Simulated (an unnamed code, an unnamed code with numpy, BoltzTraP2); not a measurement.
# SiHgN2 (invented, chalcopyrite type): Seebeck coefficient, 300 K against p-type doping, fitted and tested on a withheld row

System: SiHgN2 (invented, chalcopyrite type), 2 Hg, 2 Si and 4 N in the cell, space group I-42d. Cell as run: a = 5.386, b = 5.386, c = 5.386 Å, angles 127.0, 127.0, 78.3°, 8 atoms. From the study “Carriers in SiHgN2 (invented, chalcopyrite type)”.

Method: DFT PBEsol, scalar-relativistic, plane waves, PAW (unnamed code). Settings shared by all rows: cutoff 420 eV. Semilocal functionals usually give gaps that are too small, and light masses that are too light along with them. Spin–orbit coupling is left out, which can shift and split bands of the heavier elements. The structure was built on a prototype and is not known to exist; its stability against other structures was not tested.

Boltzmann transport in rigid bands with a constant relaxation time, without phonon drag. Mean of the diagonal.

Computed values, one withheld:

```
p-type doping (cm⁻³)  Seebeck coefficient, 300 K (μV/K)
            1.000e17                              811.6
            1.000e18                                  ?
            3.000e18                              518.7
            1.000e19                              415.6
            3.000e19                              322.7
            1.000e20                              224.9
            3.000e20                              145.6
            1.000e21                               80.9
```

**Question.** Choose a law, fit it, and give the withheld Seebeck coefficient, 300 K (p-type doping = 1.000e18 cm⁻³).

**Law.** For a non-degenerate semiconductor the Seebeck coefficient moves by (k/e) ln 10 = 198 μV/K for each decade of carriers, a straight line in log10 n. Only rows with |S| over 200 μV/K (a picked bound, near the onset of degeneracy) and past any maximum of |S| are used. In symbols, S = c0 + c1 log10 n, with Seebeck coefficient, 300 K in μV/K.

**Fit.** Least squares on 5 rows: the means are 18.7908 for log10 n and 458.7 for the value; the sums about the means are Sxx = 5.28223 and Sxy = -1035.85. So c1 = Sxy/Sxx = -196.101 and c0 = 458.7 − c1 × 18.7908 = 4143.6.

```
p-type doping (cm⁻³)  log10 n  computed     fit  computed − fit
            1.000e17       17     811.6  809.88            1.72
            3.000e18   18.477     518.7  520.24           -1.54
            1.000e19       19     415.6  417.68           -2.08
            3.000e19   19.477     322.7  324.14           -1.44
            1.000e20       20     224.9  221.58            3.32
```

The slope is -196 μV/K a decade, 99 % of the non-degenerate 198.

**Prediction.** At p-type doping = 1.000e18 cm⁻³, log10 n = 18, so the law predicts 613.78 μV/K. The computed value is 613.2 μV/K, 0.58 below the prediction (0.1 % of it). The row lies between fitted rows, so this is an interpolation. The miss is smaller than the rms residual of the fit, 2.13.

Wall times in the study that this comes from, which may hold more runs than are used here (unnamed code, PBEsol, SiHgN2, 8 atoms, cutoff 420 eV), all on 4 threads of Intel Xeon 6975P-C (Granite Rapids), shared host:

| run | k-mesh | dense mesh | runs | wall time |
| --- | --- | --- | --- | --- |
| SCF | 6×6×6 | – | 1 | 1.4 s |
| cell relaxation | 6×6×6 | – | 1 | 15 s |
| cell relaxation | 8×8×8 | – | 2 | 8.7 to 8.8 s each |
| SCF | 8×8×8 | – | 1 | 3 s |
| SCF, dense-mesh levels and bands, from a saved state | 8×8×8 | 14×14×14 | 1 | 15 s |
| SCF and states at listed k-points, from a saved state | 8×8×8 | – | 3 | 4.8 to 9.6 s each |

[Launcher and loader lines and one remark on files are left out of these logs.]

[Logs are printed without paths, hosts, clocks, repeated set-up lines and the standing remarks that a program may print on its own settings, such as how far it seeks lower states.]

[Hosts, paths, dates, database ids (printed as entryN), source tags and the programs' standing remarks are cut or masked in the printed files.]
